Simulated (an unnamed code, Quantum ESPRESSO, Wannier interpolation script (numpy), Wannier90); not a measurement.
# Spin Hall response of honeycomb InSb sheet capped with Cl on both sides, part 2 of 2

Wanted: a Wannier model of honeycomb InSb sheet capped with Cl on both sides with spin–orbit coupling and its spin Hall conductivity.

unnamed code; PBE, plane waves, spinors with spin–orbit coupling; Wannier interpolation.

So far. Step 4 (SCF on spinors): The run, held to time reversal, converged; its Fermi energy lies at -2.85 eV on this program's zero. Step 5 (Topological invariants): The Z₂ index is 0: no edge states are protected by time reversal.

### 6. Overlaps and projections

Level of this step: PBE plane-wave DFT on spinors with spin-orbit coupling, PAW potentials; Wannier functions (unnamed code).

Hall sums need up to millions of k-points, far too many to solve directly. Wannier functions carry the Hamiltonian from a coarse mesh to any point. States in the frozen window are kept exactly on the mesh, and the wide outer window gives the s and p orbitals states to project on.

Trial orbitals: In 5s, In 5p, In 4d, Sb 5s, Sb 5p, Sb 4d, Cl 3s and Cl 3p (52 spinor functions). The windows are counted from the Fermi energy of the run before: outer to 11.5 eV above it, frozen to 3.0 eV.

Contents of input.yaml:

```yaml
crystal:
  lattice:
    - [4.8748790088, 0.0, 0.0]
    - [-2.4374395044, 4.221769062, 0.0]
    - [0.0, 0.0, 18.45]
  atoms:
    - { symbol: In, position: [0.3333333333, 0.6666666667, 0.5199856672] }
    - { symbol: Sb, position: [0.6666666667, 0.3333333333, 0.4800333403] }
    - { symbol: Cl, position: [0.3333333333, 0.6666666667, 0.6483306658] }
    - { symbol: Cl, position: [0.6666666667, 0.3333333333, 0.3516503266] }
kpoints:
  mp_grid: { grid: [5, 5, 1] }
scf:
  occupations: { method: fermi_dirac, width: 0.05 }
  n_extra_bands: 12
  max_iter: 120
hamiltonian:
  xc: pbe
magnetization:
  noncollinear: true
  spin_orbit: true
checkpoint:
  read: ck
output:
  wannier:
    kmesh: [3, 3, 1]
    projections:
      - { species: In, l: s, shell: 5 }
      - { species: In, l: p, shell: 5 }
      - { species: In, l: d, shell: 4 }
      - { species: Sb, l: s, shell: 5 }
      - { species: Sb, l: p, shell: 5 }
      - { species: Sb, l: d, shell: 4 }
      - { species: Cl, l: s, shell: 3 }
      - { species: Cl, l: p, shell: 3 }
    seedname: w
    disentanglement:
      window: [-33.57, 8.67]
      frozen_window: [-33.57, 0.15]
      conv_tol: 1.0e-07
      mix: 1.0
    minimise: true
    conv_tol: 1.0e-05
    max_iter: 1500
    write_tb: true
```

On the command line:

```bash
> dft run input.yaml --threads 4 --pin off --max-ram 10240MiB --backend cpu --events-out ev --progress --plain --runs-dir out
```

Numbers of over 12 decimals in the logs are rounded to 6 here.

Output:

```text
[...]
Crystal: 4 atoms, lattice volume = 379.712 Å³
Basis set: ecut = 420 eV, 7387 PW (Γ)
Bands: 54, of which v1, the nominal top of the filled ones, is band 42 counted from 1 (41 counted from 0)
Symmetry: 6 space group operations + 6 with time reversal
[...]
k-points: 5 of 25 (time reversal used)
Projection manifold: j_resolved (fully-relativistic pseudo-atomic orbitals)
[...]
SCF iter   3: F=-14247.858132 eV  HF=-14247.858132 eV  |F-HF|=3.64e-10  |Δ(HF+E_count)|=   1.26e-8  Δρ=1.06e-6  dr2=3.34e-9  dr2_m=0.00e0 (ungated)  ethr=7.02e-11  |M|=0.00e0 ∫|m|=0.00e0 μB  |m|>n=0.0e0 m-floor=0.0e0 τ_xc=0.0e0  ⟨swp⟩=1.0  Hψ=772  notcnv=0
SCF 1 converged in 3 iterations: F = -14247.858132 eV  dr2 = 3.34e-9
[...]
the Wannier pass solved 5 of the 9 points of its mesh, and has the states at the others by symmetry: states obtained by the crystal's operations at points that were solved too leave a residual of 2.45e-13 eV (read by the count's bands and the next), within 6.67e-6 eV
[...]
SCF converged after 3 iterations
Magnetization: |M| = 0.0000 μB,  M = (+0.0000, +0.0000, +0.0000) μB
Absolute magnetization: 0.0000 μB (∫|m|)
  site 0: m = (+0.0000, +0.0000, +0.0000) μB, |m| = 0.0000 μB  (R = 0.98 Å)
  site 1: m = (+0.0000, +0.0000, +0.0000) μB, |m| = 0.0000 μB  (R = 0.98 Å)
  site 2: m = (+0.0000, +0.0000, +0.0000) μB, |m| = 0.0000 μB  (R = 0.98 Å)
  site 3: m = (+0.0000, +0.0000, +0.0000) μB, |m| = 0.0000 μB  (R = 0.98 Å)
Free energy (F): -14247.858132 eV
[...]
Internal energy: -14247.852561 eV  (E = F + TS)
E sigma→0 (E₀):  -14247.855347 eV
Entropy (-TS):   -0.005571 eV (-1.393 meV/atom)
Fermi energy:    -2.845238 eV
[...]
--- Band table (eV; the first three rows and the last of 5) ---
  k-point 0: bands = [... 38 lower, -3.2484, -3.2484, -2.8493, -2.8493, -2.8413, -2.8413, -1.0804, -1.0804, ... 8 higher]
  k-point 1: bands = [... 38 lower, -4.2123, -4.2057, -3.3165, -3.3143, -1.4082, -1.3614, -0.8699, -0.8661, ... 8 higher]
  k-point 2: bands = [... 38 lower, -4.5371, -4.5312, -3.6030, -3.6023, -1.2890, -1.2743, -0.4743, -0.4662, ... 8 higher]
  k-point 4: bands = [... 38 lower, -4.5825, -4.5129, -4.0035, -3.9510, -0.4798, -0.3494, -0.0446, 0.1140, ... 8 higher]
Wannier search: line search 1 of at most 1500: gauge-dependent spread (as the search counts it) 19.4449458 Å², largest recent change 4.2e0 Å² and fall left 8.3e-2 Å² against conv_tol 1.0e-5 Å², 0 stops escaped
WARN: <dir> 658 periodic images of 632 elements of H(R) lie 4.88e-4 to 1.95e-3 Å beyond their element's nearest image, near the 9.77e-4 Å window within which an element is shared among its images; whether they share it moves the interpolated H(k) by 1.8e-1 eV (Frobenius norm, root mean square over the Brillouin zone); at the model's own mesh points H(k) does not change
```

Elapsed: 12 s, on 4 threads of AMD EPYC 9R45 (Zen 5), shared host; peak memory 1.9 GiB.

Numbers from this step:

| Property | Result |
| --- | --- |
| gauge-invariant spread | 44.83 Å² |
| total spread | 53.41 Å² |
| line searches of the spread | 86 |
| subspace iterations | 36 |
| mean miss of frozen states between mesh points | 0.004312 eV |

### 7. Interpolation on dense meshes

The spin Berry curvature peaks sharply where spin–orbit coupling splits states near the Fermi energy, so the sum is repeated on finer meshes, and a temperature smooths the occupation step.

A script picks the subspace from the projections, lowers the spread by a short descent, and takes spin and orbital operators from the orthonormalised projections. Pairs of states closer than 0.02 eV are damped in the spin and orbital sums (the key broadening serves the optics alone). Meshes are rounded to multiples of the Wannier mesh, and the results are averaged over the point group, which imposes its zeros and equalities. The tops of the windows are set anew from the energies on the Wannier mesh. The cell holds 18.4 Å along the normal, vacuum included. Logs give S/cm of that cell; tables and results give the sheet's conductance, and components with a current or field along the normal have no meaning.

Contents of berry.in:

```
seed = w
model = projections
fermi_energy = -2.84529
temperature = 100
threads = 4
electrons = 42
meshes = 39 39 1  84 84 1  123 123 1
reduce_mesh = true
outer_window = -33.57 8.37
frozen_window = -33.57 0.15
subspace_iterations = 15
spread_steps = 150
start = atomic
broadening = 0.1
plane = -0.5 -0.5 -0.0  1 0 0  0 1 0
plane_points = 61
node_window = 0.2
node_mesh = 10
bands_file = bands.tsv
path = 0 0 0  0.5 0 -0  0.33333333 0.33333333 -0  0 0 0
check_window = 1.5
```

On the command line:

```bash
> python berry.py berry.in
```

Output:

```text
Wannier interpolation of Berry-phase quantities

 bands 90, functions 52, k-points 9 (3 3 1), neighbours 8
 states in the outer window: 80 to 89; frozen: 44 to 46
 subspace: Omega_I = 45.4459 A^2 after 15 iterations; least singular value of the projections 4.19e-01; spread descent 150 steps; share on the trial orbitals 0.9914
 total spread 54.2804 A^2
   n      centre (A)                     spread (A^2)
   1    0.7770    3.2642    9.8302     2.0628
   2   -0.7765    3.2646    9.8305     2.0632
   3    0.0025    2.8149    8.6792     2.1537
   4   -0.0031    2.8150    8.6792     2.1536
   5   -0.7801    3.2618    9.8281     2.0582
   6    0.7803    3.2616    9.8279     2.0579
[...]
sums are averaged over 12 operations of the point group (6 with time reversal)
 Fermi level of the model for 42 electrons at 100 K: -2.8453 eV (-0 meV from the typed one)

 bands on the path within 1.5 eV of the Fermi level: miss against the run's own, r.m.s. 70.2 meV, largest 229 meV (300 levels)
 model ready after 3 s

 anomalous Hall conductivity at the Fermi level (S/cm)
   mesh            T = 0: yz          zx          xy    |  T: yz          zx          xy       seconds   points summed
   39   39    1          0.0         0.0         0.0  |         0.0         0.0         0.0       1.2      1521
   84   84    1          0.0         0.0         0.0  |         0.0         0.0         0.0       0.6       720
  123  123    1          0.0         0.0         0.0  |         0.0         0.0         0.0       1.2      1449
 mesh 39 39 1: spin Hall z:xy x:yz y:zx      92.0       0.3       0.9; orbital    -311.9     -49.4    -206.3; Nernst   0.000   0.000   0.000
 mesh 84 84 1: spin Hall z:xy x:yz y:zx     -70.8       0.3      -0.3; orbital    -482.4     -49.4    -297.7; Nernst   0.000   0.000   0.000
 mesh 123 123 1: spin Hall z:xy x:yz y:zx      15.7       0.3       0.3; orbital    -398.4     -49.5    -252.1; Nernst   0.000   0.000   0.000
 largest part removed by the averaging on the shifted mesh 39 39 1 (noise of model and mesh): ahc 0, shc 0, ohc 22

 at the Fermi level, T = 100 K: states below 42.000, density of states 0.008 /eV a cell
[...]
plasma energies xx yy zz (eV):    0.028    0.028    0.000
[...]
spin Hall conductivity ((hbar/e) S/cm); rows current, columns field
   x         0.0        0.0        0.0
             0.0        0.0        0.3
             0.0       -0.3        0.0
   y         0.0        0.0       -0.3
             0.0        0.0        0.0
             0.3        0.0        0.0
   z         0.0       15.7        0.0
           -15.7        0.0        0.0
             0.0        0.0        0.0
 orbital (atom-centred) Hall conductivity ((hbar/e) S/cm); rows current, columns field
   x        56.1        0.0        0.0
             0.0      -56.1      -49.5
             0.0      252.1        0.0
   y         0.0      -56.1       49.5
           -56.1        0.0        0.0
          -252.1        0.0        0.0
   z         0.0     -398.4        0.0
           398.4        0.0        0.0
             0.0        0.0        0.0
[...]
curvature map on 61 x 61 points: largest |Omega| x y z (A^2)        1.4        1.4      799.8

 touching points of neighbouring bands within 0.2 eV: 0 found (0 s; the search isn't exhaustive)
    k (fractional)              lower band  E-EF (eV)  Chern number

 done after 9 s
```

It took 9.6 s on 4 threads; peak memory 0.23 GiB.

The model misses the run's bands near the Fermi energy by more than 50 meV r.m.s. or 400 meV, so its sums are not taken as properties.

This step gave:

- least singular value of the projections: 0.4188
- miss along the path near the Fermi energy, r.m.s.: 0.07023 eV
- miss along the path near the Fermi energy, largest: 0.2288 eV

### 8. Summary of results

```json
{
 "Hall conductivities": "none obtained"
}
```

What this shows: No Hall value is taken from this chain: the model missed its limits, as told above.

[Logs and program files are shortened in this print: banners, set-up blocks, solver, clock and traceback lines can be left out without a mark of their own.]

[Logs are printed without paths, hosts, clocks, repeated set-up lines and the standing remarks that a program may print on its own settings, such as how far it seeks lower states.]

[Hosts, paths, dates, database ids (printed as entryN), source tags and the programs' standing remarks are cut or masked in the printed files.]

[Where a cell is said to come from a database of computed structures, the database is the Materials Project.]

[Lattice constants of own cells that a recipe calls measured were typed without a cited source.]

[This study's Quantum ESPRESSO runs used version 7.5.]
